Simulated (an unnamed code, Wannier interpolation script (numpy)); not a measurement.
# honeycomb sheet of SnPb: spin Hall conductivity from Wannier functions

Aim: the intrinsic spin Hall conductivity of honeycomb sheet of SnPb and its change with filling.

Method: PBE, plane waves, spinors with spin–orbit coupling; Wannier interpolation on the unnamed code's states.

## (1) Set-up

The cell holds 2 atoms: 1 Sn and 1 Pb. Cell: a = 4.826 Å, b = 4.826 Å, c = 13.600 Å, α = 90.0°, β = 90.0°, γ = 120.0°. own sheet built from covalent radii, 13 A of vacuum; start for a relaxation. Vacuum lies along c.

 

## (2) Coarse relaxation

The built sheet is only a guess, so atoms and in-plane cell are relaxed first, cheaply: no spin–orbit coupling and a coarse mesh. The height of the cell is held.

Contents of input.yaml:

```yaml
crystal:
  lattice:
    - [4.825712, 0.0, 0.0]
    - [-2.412856, 4.17919, 0.0]
    - [0.0, 0.0, 13.6]
  atoms:
    - { symbol: Sn, position: [0.33333333, 0.66666667, 0.52205882] }
    - { symbol: Pb, position: [0.66666667, 0.33333333, 0.47794118] }
kpoints:
  mp_grid: { grid: [4, 4, 1] }
scf:
  occupations: { method: fermi_dirac, width: 0.05 }
  max_iter: 100
hamiltonian:
  xc: pbe
relax:
  adjacent_minimum: "off"
  f_tol: 0.05
  max_steps: 40
  cell: { fix: [c, alpha, beta] }
```

Run with:

```bash
$ dft run input.yaml --threads 4 --pin off --max-ram 10240MiB --backend cpu --events-out ev --progress --plain --runs-dir out
```

Numbers of over 12 decimals in the logs are rounded to 6 here.

The program printed:

```text
Engine: dft, x86_64-unknown-linux-gnu
Pseudopotentials: kind: paw
Pseudopotential: Sn, paw, valence charge 14, recommended cutoff 420 eV (normal), Sn.paw
Pseudopotential: Pb, paw, valence charge 14, recommended cutoff 420 eV (normal), Pb.paw
Functional definition: PBE
  parameter kappa = 0.804
  parameter beta = 0.066725
  exchange = pbe_x(kappa = kappa, mu = beta*pi^2/3)
[...]
--- Relaxed structure (4 steps of the walk, 4 accepted, 1 SCFs on fresh bases) ---
  F+E_penalty+E_count = -17929.51848842 eV   max|allowed force component| = 2.255e-3 eV/Å   (the final SCF, on the basis selected at the relaxed cell)
  cell:  # Å, volume = 277.7948 Å³
    - [4.856543, 0.0, 0]
    - [-2.428272, 4.205890, 0]
    - [0, 0, 13.6]
  atoms:
    - { symbol: Sn, position: [0.333333, 0.666667, 0.531355] }
    - { symbol: Pb, position: [0.666667, 0.333333, 0.468645] }
[key lines of the parts left out:]
SCF converged after 5 iterations
Free energy (F): -17929.518488 eV
Fermi energy:    -1.257607 eV
P = ⅓ Tr σ = 0.0019 GPa (0.019 kbar)
```

Elapsed: 18 s, on 4 threads of Intel Xeon at 2.50GHz (Skylake/Cascade Lake), shared host; peak memory 0.53 GiB; 23 s of CPU time.

Relaxation path:

| step | energy less that of the first step (eV) | largest force component (eV/Å) | pressure (GPa) | volume (Å³) |
| --- | --- | --- | --- | --- |
| 1 | 0.0000 | 0.5743 | 0.51 | 274.28 |
| 2 | -0.0657 | 0.3830 | -0.18 | 276.53 |
| 3 | -0.0899 | 0.0806 | 0.04 | 278.04 |
| 4 | -0.0911 | 0.0023 | 0.00 | 277.79 |
| 5* | -0.0912 | 0.0023 | 0.00 | 277.79 |

Relaxation steps marked * repeat the geometry before them on a plane-wave basis chosen anew for their cell, so energy and pressure can jump there.

Forces are held to the 6 operations that the run works with; a distortion that breaks them can't arise in this run.

| cell as run | before | after | change |
| --- | --- | --- | --- |
| a (Å) | 4.826 | 4.857 | +0.6 % |
| b (Å) | 4.826 | 4.857 | +0.6 % |

The atoms that moved most (Å, along periodic axes as changes of fractional coordinates times the final cell, across vacuum about the mean position):

| atom | dx | dy | dz | length |
| --- | --- | --- | --- | --- |
| Sn1 | 0.000 | 0.000 | 0.126 | 0.126 |
| Pb2 | 0.000 | 0.000 | -0.126 | 0.126 |

The relaxed structure:

```cif
data_structure
_symmetry_space_group_name_H-M 'P 1'
_symmetry_Int_Tables_number 1
_cell_length_a 4.8565
_cell_length_b 4.8565
_cell_length_c 13.6000
_cell_angle_alpha 90.000
_cell_angle_beta 90.000
_cell_angle_gamma 120.000
_cell_volume 277.79
loop_
_atom_site_label
_atom_site_type_symbol
_atom_site_fract_x
_atom_site_fract_y
_atom_site_fract_z
_atom_site_occupancy
Sn1 Sn 0.33333 0.66667 0.53136 1
Pb2 Pb 0.66667 0.33333 0.46864 1
```

## (3) Relaxation

A finer mesh and a tighter force limit carry the relaxation on; a new start also renews the basis for the changed cell.

Contents of input.yaml:

```yaml
crystal:
  lattice:
    - [4.8565432671, 0.0, 0.0]
    - [-2.4282716335, 4.2058898439, 0.0]
    - [0.0, 0.0, 13.6]
  atoms:
    - { symbol: Sn, position: [0.3333333333, 0.6666666667, 0.5313552167] }
    - { symbol: Pb, position: [0.6666666667, 0.3333333333, 0.4686447833] }
kpoints:
  mp_grid: { grid: [6, 6, 1] }
scf:
  occupations: { method: fermi_dirac, width: 0.05 }
  max_iter: 100
hamiltonian:
  xc: pbe
relax:
  adjacent_minimum: "off"
  f_tol: 0.01
  max_steps: 60
  cell: { fix: [c, alpha, beta] }
```

The program printed:

```text
[...]
Crystal: 2 atoms, lattice volume = 277.795 Å³
Basis set: ecut = 420 eV, 5415 PW (Γ), exchange–correlation on 72×72×192 points (8 copies of the dense FFT grid, shifted against one another)
Bands: 18, of which v1, the nominal top of the filled ones, is band 14 counted from 1 (13 counted from 0)
Symmetry: 6 space group operations
[...]
k-points: 7 of 36 (time reversal used)
[...]
-0.000000      -0.014060       0.000000
       -0.000000      -0.000000      -0.000038
  P = ⅓ Tr σ = -0.0094 GPa (-0.094 kbar)
--- Relaxed structure (3 steps of the walk, 3 accepted, 1 SCFs on fresh bases) ---
[...]
cell:  # Å, volume = 277.2328 Å³
    - [4.851628, -2.8838396606587565e-11, 0]
    - [-2.425814, 4.201633, 0]
    - [0, 0, 13.6]
  atoms:
    - { symbol: Sn, position: [0.333333, 0.666667, 0.530664] }
    - { symbol: Pb, position: [0.666667, 0.333333, 0.469336] }
[key lines of the parts left out:]
SCF converged after 5 iterations
Free energy (F): -17929.560468 eV
Fermi energy:    -1.086156 eV
```

Wall time 24 s (4 threads); peak memory 0.54 GiB.

Relaxation path:

| step | energy less that of the first step (eV) | largest force component (eV/Å) | pressure (GPa) | volume (Å³) |
| --- | --- | --- | --- | --- |
| 1 | 0.0000 | 0.0544 | -0.06 | 277.79 |
| 2 | -0.0001 | 0.0519 | 0.01 | 277.59 |
| 3 | -0.0007 | 0.0008 | -0.01 | 277.23 |
| 4* | -0.0007 | 0.0008 | -0.01 | 277.23 |

Relaxation steps marked * repeat the geometry before them on a plane-wave basis chosen anew for their cell, so energy and pressure can jump there.

The run keeps the 6 symmetry operations that it works with, so distortions that break them were not tested.

| cell as run | before | after | change |
| --- | --- | --- | --- |
| a (Å) | 4.857 | 4.852 | -0.1 % |
| b (Å) | 4.857 | 4.852 | -0.1 % |

The relaxed structure:

```xyz
2
Lattice="4.8516 0.0000 0.0000 -2.4258 4.2016 0.0000 0.0000 0.0000 13.6000" Properties=species:S:1:pos:R:3
Sn    0.0000    2.8011    7.2170
Pb    2.4258    1.4005    6.3830
```

## (4) Self-consistent run

A spin Hall current needs spin–orbit coupling here, so the states are spinors from the start. The run fixes the density and the energy scale for the windows of the Wannier step. A path through the zone is solved too, as a test for the model.

Contents of input.yaml:

```yaml
crystal:
  lattice:
    - [4.8516284563, 0.0, 0.0]
    - [-2.4258142281, 4.2016334929, 0.0]
    - [0.0, 0.0, 13.6]
  atoms:
    - { symbol: Sn, position: [0.3333333333, 0.6666666667, 0.5306635397] }
    - { symbol: Pb, position: [0.6666666667, 0.3333333333, 0.4693364603] }
kpoints:
  mp_grid: { grid: [5, 5, 1] }
  band_path:
    path:
      - [0.0, 0.0, 0.0]
      - [0.5, 0.0, 0.0]
      - [0.3333333333, 0.3333333333, 0.0]
      - [0.0, 0.0, 0.0]
    npoints: 15
scf:
  occupations: { method: fermi_dirac, width: 0.05 }
  n_extra_bands: 10
  max_iter: 120
hamiltonian:
  xc: pbe
magnetization:
  noncollinear: true
  spin_orbit: true
output:
  write_bands: true
  eigenvalues: true
checkpoint:
  write: ck
```

The program printed:

```text
[...]
non-collinear run that drives no moment, with spin-orbit: no starting moment large enough to seed its density (crystal.atoms[].spin), no starting occupations that ask for one, no magnetisation constraint and no magnetic field, so the semilocal B_xc is pinned to zero
Crystal: 2 atoms, lattice volume = 277.233 Å³
Basis set: ecut = 420 eV, 5379 PW (Γ)
Bands: 38, of which v1, the nominal top of the filled ones, is band 28 counted from 1 (27 counted from 0)
Symmetry: 6 space group operations + 6 with time reversal
[...]
k-points: 5 of 25 (time reversal used)
Projection manifold: j_resolved (fully-relativistic pseudo-atomic orbitals)
[...]
SCF iter   1: F=—  HF=-17970.542145 eV  |F-HF|=—  |Δ(HF+E_count)|=         —  Δρ=8.21e-3  dr2=3.15e-1  dr2_m=0.00e0 (ungated)  ethr=1.11e-3  |M|=0.00e0 ∫|m|=0.00e0 μB  |m|>n=0.0e0 m-floor=0.0e0 τ_xc=0.0e0  β_m=0.30  ⟨swp⟩=2.2  Hψ=1461  notcnv=0
[...]
spin=Noncollinear: Resta preconditioning applied to the charge; magnetization (m_x, m_y, m_z) channels mix plain (no charge-response kernel on spin).
SCF iter   2: F=—  HF=-17970.495230 eV  |F-HF|=—  |Δ(HF+E_count)|=   4.69e-2  Δρ=5.76e-3  dr2=1.46e-1  dr2_m=0.00e0 (ungated)  ethr=1.11e-3  |M|=0.00e0 ∫|m|=0.00e0 μB  |m|>n=0.0e0 m-floor=0.0e0 τ_xc=0.0e0  β_m=0.62  ⟨swp⟩=2.8  Hψ=214  notcnv=0
[...]
SCF iter   8: F=-17970.465763 eV  HF=-17970.465763 eV  |F-HF|=1.16e-8  |Δ(HF+E_count)|=   1.33e-7  Δρ=1.72e-6  dr2=1.42e-8  dr2_m=0.00e0 (ungated)  ethr=3.57e-10  |M|=0.00e0 ∫|m|=0.00e0 μB  |m|>n=0.0e0 m-floor=0.0e0 τ_xc=0.0e0  ⟨swp⟩=11.0  Hψ=751  notcnv=0
SCF 1 converged in 8 iterations: F = -17970.465763 eV  dr2 = 1.42e-8
[...]
NSCF: frozen V_eff on 46 k-points
SCF converged after 8 iterations
Magnetization: |M| = 0.0000 μB,  M = (+0.0000, +0.0000, +0.0000) μB
Absolute magnetization: 0.0000 μB (∫|m|)
  site 0: m = (+0.0000, +0.0000, +0.0000) μB, |m| = 0.0000 μB  (R = 1.21 Å)
  site 1: m = (+0.0000, +0.0000, +0.0000) μB, |m| = 0.0000 μB  (R = 1.21 Å)
Free energy (F): -17970.465763 eV
[...]
Internal energy: -17970.465050 eV  (E = F + TS)
E sigma→0 (E₀):  -17970.465406 eV
Entropy (-TS):   -0.000712 eV (-0.356 meV/atom)
Fermi energy:    -1.111839 eV
[...]
--- Band table (eV; the first three rows and the last of 5) ---
  k-point 0: bands = [... 24 lower, -1.9925, -1.9925, -1.3397, -1.3397, -0.9012, -0.9012, 1.0552, 1.0552, ... 6 higher]
  k-point 1: bands = [... 24 lower, -2.8074, -2.3299, -1.9806, -1.7395, -0.0428, 0.0636, 0.8530, 1.0215, ... 6 higher]
  k-point 2: bands = [... 24 lower, -2.6998, -2.5412, -2.1234, -2.0860, -0.3591, -0.2563, 0.4027, 0.4240, ... 6 higher]
  k-point 4: bands = [... 24 lower, -3.6265, -3.2084, -1.7170, -1.4324, -0.6861, -0.6170, 1.5547, 1.8631, ... 6 higher]
```

Wall time 49 s (4 threads); peak memory 1.1 GiB.

Read from the output:

```yaml
fermi_energy: -1.112 eV
gap_the_smaller_of_mesh_and_path: 0.021 eV
```

The run, held to time reversal, converged; its Fermi energy lies at -1.11 eV on this program's zero.

## (5) Topological invariants

The run restarts from the converged density, follows the filled states over planes of the zone, and reads parities where the symmetry of the state allows it.

input.yaml, the sections that differ from step 4:

```yaml
kpoints:
  mp_grid: { grid: [5, 5, 1] }
checkpoint:
  read: ck
output:
  topological_invariants: true
# crystal, scf, hamiltonian, magnetization: as in step 4
```

The program printed:

```text
[...]
Crystal: 2 atoms, lattice volume = 277.233 Å³
Basis set: ecut = 420 eV, 5379 PW (Γ)
Bands: 38, of which v1, the nominal top of the filled ones, is band 28 counted from 1 (27 counted from 0)
Symmetry: 6 space group operations + 6 with time reversal
[...]
k-points: 5 of 25 (time reversal used)
[...]
--- Topological invariants of the lowest 28 bands, as many as the electrons (of this functional, at the state reached) ---
  two sampled axes: the sheet's index is ν = 0
  bands 28 and 29 are separated throughout the plane, as estimated from the states at the SCF's k-points
  smallest direct gap kept (no minimum is searched for): 0.0226 eV, known to 4.3e-4 eV, at k = (0.3328, 0.3328, 0.0000) in reciprocal vectors
  plane       ν
  k3 = 0      0
[key lines of the parts left out:]
Converged-ψ floor refinement (derivative, response, wavefunction or occupation consumer): ⟨swp⟩=7.2  Hψ=1379  notcnv=0
SCF converged after 3 iterations
Magnetization: |M| = 0.0000 μB,  M = (+0.0000, +0.0000, +0.0000) μB
Free energy (F): -17970.465763 eV
Fermi energy:    -1.111908 eV
```

Wall time 54 s (4 threads); peak memory 1.6 GiB.

Planes of the zone:

| normal | place | result |
| --- | --- | --- |
| b3 | centre | ν = 0 |

The Z₂ index is 0: no edge states are protected by time reversal.

## (6) The Wannier set

Hall sums need up to millions of k-points, far too many to solve directly. Wannier functions carry the Hamiltonian from a coarse mesh to any point. States in the frozen window are kept exactly on the mesh, and the wide outer window gives the s and p orbitals states to project on.

Trial orbitals: Sn 5s, Sn 5p, Pb 6s and Pb 6p (16 spinor functions). The windows are counted from -1.00 eV, midway between the highest filled and the lowest empty state of the run before: outer to 10.2 eV above it, frozen to 3.0 eV.

Edit input.yaml of step 5 so:

```diff
@@ -22,2 +22,10 @@
 output:
-  topological_invariants: true
+  wannier:
+    kmesh: [3, 3, 1]
+    projections:
+      - { species: Sn, l: s, shell: 5 }
+      - { species: Sn, l: p, shell: 5 }
+      - { species: Pb, l: s, shell: 6 }
+      - { species: Pb, l: p, shell: 6 }
+    seedname: w
+    disentanglement: { window: [-10.88, 9.16], frozen_window: [-10.88, 2.01] }
```

The program printed:

```text
[...]
Crystal: 2 atoms, lattice volume = 277.233 Å³
Basis set: ecut = 420 eV, 5379 PW (Γ)
Bands: 38, of which v1, the nominal top of the filled ones, is band 28 counted from 1 (27 counted from 0)
Symmetry: 6 space group operations + 6 with time reversal
[...]
k-points: 5 of 25 (time reversal used)
Projection manifold: j_resolved (fully-relativistic pseudo-atomic orbitals)
[...]
SCF iter   3: F=-17970.465763 eV  HF=-17970.465763 eV  |F-HF|=2.98e-9  |Δ(HF+E_count)|=   8.19e-9  Δρ=5.43e-7  dr2=1.32e-9  dr2_m=0.00e0 (ungated)  ethr=2.26e-11  |M|=0.00e0 ∫|m|=0.00e0 μB  |m|>n=0.0e0 m-floor=0.0e0 τ_xc=0.0e0  ⟨swp⟩=1.0  Hψ=514  notcnv=0
SCF 1 converged in 3 iterations: F = -17970.465763 eV  dr2 = 1.32e-9
[...]
WARN: eigensolver did not converge in 5 slots of this pass, the one above among them; of largest residual over every band (k=3): 3 band(s) unlocked (lowest unlocked band 35, counted from 0; max residual 3.31e-2 eV among the unlocked bands, 3.31e-2 eV over every band); of lowest unlocked band (k=1): band 34
the Wannier pass solved 5 of the 9 points of its mesh, and has the states at the others by symmetry: states obtained by the crystal's operations at points that were solved too leave a residual of 1.49e-13 eV (read by the count's bands and the next), within 6.67e-6 eV
[...]
SCF converged after 3 iterations
Magnetization: |M| = 0.0000 μB,  M = (+0.0000, +0.0000, +0.0000) μB
Absolute magnetization: 0.0000 μB (∫|m|)
  site 0: m = (+0.0000, +0.0000, +0.0000) μB, |m| = 0.0000 μB  (R = 1.21 Å)
  site 1: m = (+0.0000, +0.0000, +0.0000) μB, |m| = 0.0000 μB  (R = 1.21 Å)
Free energy (F): -17970.465763 eV
[...]
Internal energy: -17970.465050 eV  (E = F + TS)
E sigma→0 (E₀):  -17970.465406 eV
Entropy (-TS):   -0.000712 eV (-0.356 meV/atom)
Fermi energy:    -1.111908 eV
[...]
--- Band table (eV; the first three rows and the last of 5) ---
  k-point 0: bands = [... 24 lower, -1.9926, -1.9926, -1.3398, -1.3398, -0.9012, -0.9012, 1.0551, 1.0551, ... 6 higher]
  k-point 1: bands = [... 24 lower, -2.8074, -2.3300, -1.9807, -1.7396, -0.0429, 0.0635, 0.8530, 1.0215, ... 6 higher]
  k-point 2: bands = [... 24 lower, -2.6999, -2.5413, -2.1235, -2.0860, -0.3591, -0.2563, 0.4027, 0.4240, ... 6 higher]
  k-point 4: bands = [... 24 lower, -3.6265, -3.2085, -1.7170, -1.4325, -0.6861, -0.6170, 1.5547, 1.8631, ... 6 higher]
```

Run time: 54 s. Hardware: 4 threads; peak memory 1.1 GiB.

The run warns that some states missed the solver's threshold; the test on the path below shows whether that reached the model.

The run wrote the overlaps, projections and energies for the next step.

## (7) Berry-phase sums

The spin Berry curvature peaks sharply where spin–orbit coupling splits states near the Fermi energy, so the sum is repeated on finer meshes, and a temperature smooths the occupation step.

A script picks the subspace from the projections, lowers the spread by a short descent, and takes spin and orbital operators from the orthonormalised projections. Pairs of states closer than 0.02 eV are damped in the spin and orbital sums (the key broadening serves the optics alone). Meshes are rounded to multiples of the Wannier mesh, and the results are averaged over the point group, which imposes its zeros and equalities. The tops of the windows are set anew from the energies on the Wannier mesh. The cell holds 13.6 Å along the normal, vacuum included. Logs give S/cm of that cell; tables and results give the sheet's conductance, and components with a current or field along the normal have no meaning.

Contents of berry.in:

```
seed = w
model = projections
fermi_energy = -0.99636
temperature = 100
threads = 4
meshes = 39 39 1  84 84 1  126 126 1
reduce_mesh = true
outer_window = -10.88 8.95
frozen_window = -10.88 2.01
subspace_iterations = 15
spread_steps = 150
start = atomic
broadening = 0.1
plane = -0.5 -0.5 -0.0  1 0 0  0 1 0
plane_points = 61
bands_file = bands.tsv
path = 0 0 0  0.5 -0 -0  0.33333333 0.33333333 -0  0 0 0
check_window = 1.51
```

Run with:

```bash
$ python berry.py berry.in
```

The program printed:

```text
Wannier interpolation of Berry-phase quantities

 bands 62, functions 16, k-points 9 (3 3 1), neighbours 8
 states in the outer window: 37 to 41; frozen: 10 to 14
 subspace: Omega_I = 30.5609 A^2 after 15 iterations; least singular value of the projections 3.84e-01; spread descent 40 steps; share on the trial orbitals 0.9812
 total spread 38.5411 A^2
   n      centre (A)                     spread (A^2)
   1    0.0000    2.8887    6.5208     2.1568
   2    0.0000    2.8887    6.5208     2.1568
   3    0.0000    3.3317    7.7857     2.2005
   4    0.0000    3.3317    7.7857     2.2005
   5    0.0000    2.9882    7.3017     2.8990
   6    0.0000    2.9882    7.3017     2.8990
[...]
sums are averaged over 12 operations of the point group (6 with time reversal)

 bands on the path within 1.51 eV of the Fermi level: miss against the run's own, r.m.s. 63.7 meV, largest 328 meV (446 levels)
 model ready after 1 s

 anomalous Hall conductivity at the Fermi level (S/cm)
   mesh            T = 0: yz          zx          xy    |  T: yz          zx          xy       seconds   points summed
   39   39    1          0.0         0.0         0.0  |         0.0         0.0         0.0       1.2      1521
   84   84    1          0.0         0.0         0.0  |         0.0         0.0         0.0       0.9       720
  126  126    1          0.0         0.0         0.0  |         0.0         0.0         0.0       1.2      1521
 mesh 39 39 1: spin Hall z:xy x:yz y:zx     564.3       5.5      19.9; orbital    -184.1     231.4     113.6; Nernst   0.000   0.000   0.000
 mesh 84 84 1: spin Hall z:xy x:yz y:zx     713.8       4.9      29.2; orbital    -144.9     231.3     109.7; Nernst   0.000   0.000   0.000
 mesh 126 126 1: spin Hall z:xy x:yz y:zx     645.8       4.9      25.1; orbital    -150.5     231.4     113.6; Nernst   0.000   0.000   0.000
 largest part removed by the averaging on the shifted mesh 39 39 1 (noise of model and mesh): ahc 0, shc 32, ohc 45

 at the Fermi level, T = 100 K: states below 8.000, density of states 0.035 /eV a cell
[...]
plasma energies xx yy zz (eV):    0.116    0.116    0.000
[...]
spin Hall conductivity ((hbar/e) S/cm); rows current, columns field
   x         6.6        0.0        0.0
             0.0       -6.6        4.9
             0.0      -25.1        0.0
   y         0.0       -6.6       -4.9
            -6.6        0.0        0.0
            25.1        0.0        0.0
   z         0.0      645.8        0.0
          -645.8        0.0        0.0
             0.0        0.0        0.0
 orbital (atom-centred) Hall conductivity ((hbar/e) S/cm); rows current, columns field
   x       191.2        0.0        0.0
             0.0     -191.2      231.4
             0.0     -113.6        0.0
   y         0.0     -191.2     -231.4
          -191.2        0.0        0.0
           113.6        0.0        0.0
   z         0.0     -150.5        0.0
           150.5        0.0        0.0
             0.0        0.0        0.0
[...]
curvature map on 61 x 61 points: largest |Omega| x y z (A^2)        1.2        1.2     4084.6

 done after 5 s
```

Run time: 7.2 s. Hardware: 4 threads; peak memory 0.08 GiB.

The model misses the run's bands near the Fermi energy by more than 50 meV r.m.s. or 400 meV, so its sums are not taken as properties.

This step gave:

* least singular value of the projections: 0.3841
* miss along the path near the Fermi energy, r.m.s.: 0.06372 eV
* miss along the path near the Fermi energy, largest: 0.3280 eV

## (8) Results

| Item | Value |
| --- | --- |
| Hall conductivities | none obtained |

In words: No Hall value is taken from this chain: the model missed its limits, as told above.

[Logs and program files are shortened in this print: banners, set-up blocks, solver, clock and traceback lines can be left out without a mark of their own.]

[Logs are printed without paths, hosts, clocks, repeated set-up lines and the standing remarks that a program may print on its own settings, such as how far it seeks lower states.]

[Hosts, paths, dates, database ids (printed as entryN), source tags and the programs' standing remarks are cut or masked in the printed files.]

[Where a cell is said to come from a database of computed structures, the database is the Materials Project.]

[Lattice constants of own cells that a recipe calls measured were typed without a cited source.]
